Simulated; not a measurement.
# Simulated STM of Co monolayer on Ta(100), started antiferromagnetic, part 4 of 4

What would an STM show on Co monolayer on Ta(100), started antiferromagnetic at several biases?

Plane-wave DFT, PBE, built-in PAW (the session's first sound run).

So far, absolute magnetization (μB): step 3 (band densities for the images) 2.9e-5.

### Step 5. Varying the input: scf.algorithm = "density_mixing" (continued)

Level of this step: plane-wave DFT, PBE, built-in PAW; Tersoff-Hamann images.

Tip height over the top atom over a1 and a2. Constant current at the density 3.202e-04 e/Å^3, sample bias -0.5 V.

Values in Å, 16 rows by 16 columns:
```
3.06 3.06 3.05 3.02 3.00 2.97 2.95 2.94 2.93 2.94 2.95 2.97 3.00 3.02 3.05 3.06
3.05 3.05 3.03 3.02 3.00 2.98 2.96 2.95 2.95 2.95 2.96 2.98 3.00 3.02 3.03 3.05
3.03 3.02 3.02 3.00 2.99 2.98 2.98 2.97 2.97 2.97 2.98 2.98 2.99 3.00 3.02 3.02
3.00 3.00 3.00 2.99 2.99 2.99 3.00 3.00 3.00 3.00 3.00 2.99 2.99 2.99 3.00 3.00
2.97 2.97 2.98 2.98 2.99 3.00 3.02 3.02 3.03 3.02 3.02 3.00 2.99 2.98 2.98 2.97
2.95 2.95 2.96 2.98 3.00 3.02 3.03 3.05 3.05 3.05 3.03 3.02 3.00 2.98 2.96 2.95
2.93 2.94 2.95 2.97 3.00 3.02 3.05 3.06 3.06 3.06 3.05 3.02 3.00 2.97 2.95 2.94
2.93 2.93 2.95 2.97 3.00 3.03 3.05 3.06 3.07 3.06 3.05 3.03 3.00 2.97 2.95 2.93
2.93 2.94 2.95 2.97 3.00 3.02 3.05 3.06 3.06 3.06 3.05 3.02 3.00 2.97 2.95 2.94
2.95 2.95 2.96 2.98 3.00 3.02 3.03 3.05 3.05 3.05 3.03 3.02 3.00 2.98 2.96 2.95
2.97 2.97 2.98 2.98 2.99 3.00 3.02 3.02 3.03 3.02 3.02 3.00 2.99 2.98 2.98 2.97
3.00 3.00 3.00 2.99 2.99 2.99 3.00 3.00 3.00 3.00 3.00 2.99 2.99 2.99 3.00 3.00
3.03 3.02 3.02 3.00 2.99 2.98 2.98 2.97 2.97 2.97 2.98 2.98 2.99 3.00 3.02 3.02
3.05 3.05 3.03 3.02 3.00 2.98 2.96 2.95 2.95 2.95 2.96 2.98 3.00 3.02 3.03 3.05
3.06 3.06 3.05 3.02 3.00 2.97 2.95 2.94 2.93 2.94 2.95 2.97 3.00 3.02 3.05 3.06
3.07 3.06 3.05 3.03 3.00 2.97 2.95 2.93 2.93 2.93 2.95 2.97 3.00 3.03 3.05 3.06
```
Columns: a1 from 0 to 0.938; rows upwards: a2 from 0 to 0.938.

Tip height over the top atom over a1 and a2. Constant current at the density 3.202e-04 e/Å^3, sample bias -0.5 V, tip polarisation 0.4 along the up spin.

Ten even steps from '0' (2.93 Å) to '9' (3.07 Å):
```
9986531000135689
8876432111234678
7665433333334566
5544444555444445
3333456676654333
1123467888764321
0013568999865310
0013578999875310
0013568999865310
1123467888764321
3333456676654333
5544444555444445
7665433333334566
8876432111234678
9986531000135689
9987531000135789
```
Columns: a1 from 0 to 0.938; rows upwards: a2 from 0 to 0.938.

Tip height over the top atom over a1 and a2. Constant current at the density 5.526e-04 e/Å^3, sample bias +0.5 V.

Values in Å, 16 rows by 16 columns:
```
3.08 3.07 3.06 3.03 3.00 2.97 2.94 2.92 2.92 2.92 2.94 2.97 3.00 3.03 3.06 3.07
3.06 3.06 3.04 3.02 2.99 2.97 2.95 2.94 2.94 2.94 2.95 2.97 2.99 3.02 3.04 3.06
3.03 3.03 3.02 3.00 2.99 2.98 2.97 2.97 2.96 2.97 2.97 2.98 2.99 3.00 3.02 3.03
3.00 3.00 2.99 2.99 2.99 2.99 2.99 3.00 3.00 3.00 2.99 2.99 2.99 2.99 2.99 3.00
2.96 2.97 2.97 2.98 2.99 3.00 3.02 3.03 3.03 3.03 3.02 3.00 2.99 2.98 2.97 2.97
2.94 2.94 2.95 2.97 2.99 3.02 3.04 3.06 3.06 3.06 3.04 3.02 2.99 2.97 2.95 2.94
2.92 2.92 2.94 2.97 3.00 3.03 3.06 3.07 3.08 3.07 3.06 3.03 3.00 2.97 2.94 2.92
2.91 2.92 2.94 2.96 3.00 3.03 3.06 3.08 3.09 3.08 3.06 3.03 3.00 2.96 2.94 2.92
2.92 2.92 2.94 2.97 3.00 3.03 3.06 3.07 3.08 3.07 3.06 3.03 3.00 2.97 2.94 2.92
2.94 2.94 2.95 2.97 2.99 3.02 3.04 3.06 3.06 3.06 3.04 3.02 2.99 2.97 2.95 2.94
2.96 2.97 2.97 2.98 2.99 3.00 3.02 3.03 3.03 3.03 3.02 3.00 2.99 2.98 2.97 2.97
3.00 3.00 2.99 2.99 2.99 2.99 2.99 3.00 3.00 3.00 2.99 2.99 2.99 2.99 2.99 3.00
3.03 3.03 3.02 3.00 2.99 2.98 2.97 2.97 2.96 2.97 2.97 2.98 2.99 3.00 3.02 3.03
3.06 3.06 3.04 3.02 2.99 2.97 2.95 2.94 2.94 2.94 2.95 2.97 2.99 3.02 3.04 3.06
3.08 3.07 3.06 3.03 3.00 2.97 2.94 2.92 2.92 2.92 2.94 2.97 3.00 3.03 3.06 3.07
3.09 3.08 3.06 3.03 3.00 2.96 2.94 2.92 2.91 2.92 2.94 2.96 3.00 3.03 3.06 3.08
```
Columns: a1 from 0 to 0.938; rows upwards: a2 from 0 to 0.938.

Tip height over the top atom over a1 and a2. Constant current at the density 5.526e-04 e/Å^3, sample bias +0.5 V, tip polarisation 0.4 along the up spin.

Ten even steps from '0' (2.91 Å) to '9' (3.09 Å):
```
9986431000134689
8876432111234678
6665433333334566
5444444454444444
3333456666654333
1123467888764321
0013468999864310
0013568999865310
0013468999864310
1123467888764321
3333456666654333
5444444454444444
6665433333334566
8876432111234678
9986431000134689
9986531000135689
```
Columns: a1 from 0 to 0.938; rows upwards: a2 from 0 to 0.938.

```tsv
quantity	this run	earlier run	difference
work function, upper face (eV)	4.322	4.322	5.7e-12
work function, lower face (eV)	4.009	4.009	-9.9e-12
dipole along the normal (e·Å)	-0.03783	-0.03783	-1.9e-12
decay constant at -0.5 V (Å⁻¹)	1.051	1.051	-1.2e-9
corrugation at -0.5 V, setpoint from 3 Å (Å)	0.1433	0.1433	-3.7e-10
corrugation at -0.5 V, setpoint from 3 Å, polarised tip (Å)	0.1433	0.1433	-5.7e-10
decay constant at +0.5 V (Å⁻¹)	1.089	1.089	2.0e-7
corrugation at +0.5 V, setpoint from 3 Å (Å)	0.1736	0.1736	5.2e-7
```

Nothing in the table moves by 0.01 in its unit (for the dipole 0.5 % and 5e-5 e·Å). The run took 21 SCF cycles against 57.

### Step 6. Outcome

```json
{"work function": "4.32 eV", "filled states, sample bias -0.1 V, setpoint the mean density at 3 Å": "corrugation 0.044 Å, highest over Co", "filled states, sample bias -0.1 V, setpoint the mean density at 5 Å": "corrugation 0.0067 Å, too flat to name a site", "filled states, sample bias -0.5 V, setpoint the mean density at 3 Å": "corrugation 0.14 Å, highest over Co", "filled states, sample bias -0.5 V, setpoint the mean density at 5 Å": "corrugation 0.014 Å, highest over Co", "filled states, sample bias -1 V, setpoint the mean density at 3 Å": "corrugation 0.13 Å, highest over Co", "filled states, sample bias -1 V, setpoint the mean density at 5 Å": "corrugation 0.011 Å, highest over Co", "empty states, sample bias +0.1 V, setpoint the mean density at 3 Å": "corrugation 0.18 Å, highest over Co", "empty states, sample bias +0.1 V, setpoint the mean density at 5 Å": "corrugation 0.027 Å, highest over Co", "empty states, sample bias +0.5 V, setpoint the mean density at 3 Å": "corrugation 0.17 Å, highest over Co", "empty states, sample bias +0.5 V, setpoint the mean density at 5 Å": "corrugation 0.033 Å, highest over Co", "empty states, sample bias +1 V, setpoint the mean density at 3 Å": "corrugation 0.25 Å, highest over Co", "empty states, sample bias +1 V, setpoint the mean density at 5 Å": "corrugation 0.068 Å, highest over Co"}
```

In words: The bright spots lie over Co in the filled states and over Co in the empty states, with corrugations from 0.0067 to 0.25 Å. Between 3 and 5 Å the density falls as exp(−2κz) with κ from 1.05 to 1.10 Å⁻¹, so the current drops by a factor of 8.1 to 9.0 per ångström. Windows of 0.1 eV or less hold few states of the mesh, so their images are sensitive to sampling. The Tersoff-Hamann model takes an s-wave tip and leaves out forces between tip and sample. The in-plane cell was held at the value typed in, not relaxed. The magnetic order is the one reached from the typed start; other orders were not compared. Spin-orbit coupling is left out, which matters for the bands of elements this heavy.

Measured cost of this study's runs, whether or not they are used above (PBE, spin-polarised, Ta5Co, 12 atoms, cutoff 420 eV), all on 4 threads of Arm Neoverse V1, shared host:

| run | k-mesh | wall time |
| --- | --- | --- |
| relaxation of atoms | 6×6×1 | 5 min |
| SCF and DOS | 14×14×1 | 26 min |
| SCF (altered settings) | 3×3×1 | 26 s |
| SCF (altered settings) | 14×14×1 | 19 min |

[Logs are printed without paths, hosts, clocks, repeated set-up lines and the standing remarks that a program may print on its own settings, such as how far it seeks lower states.]

[Hosts, paths, dates, database ids (printed as entryN), source tags and the programs' standing remarks are cut or masked in the printed files.]
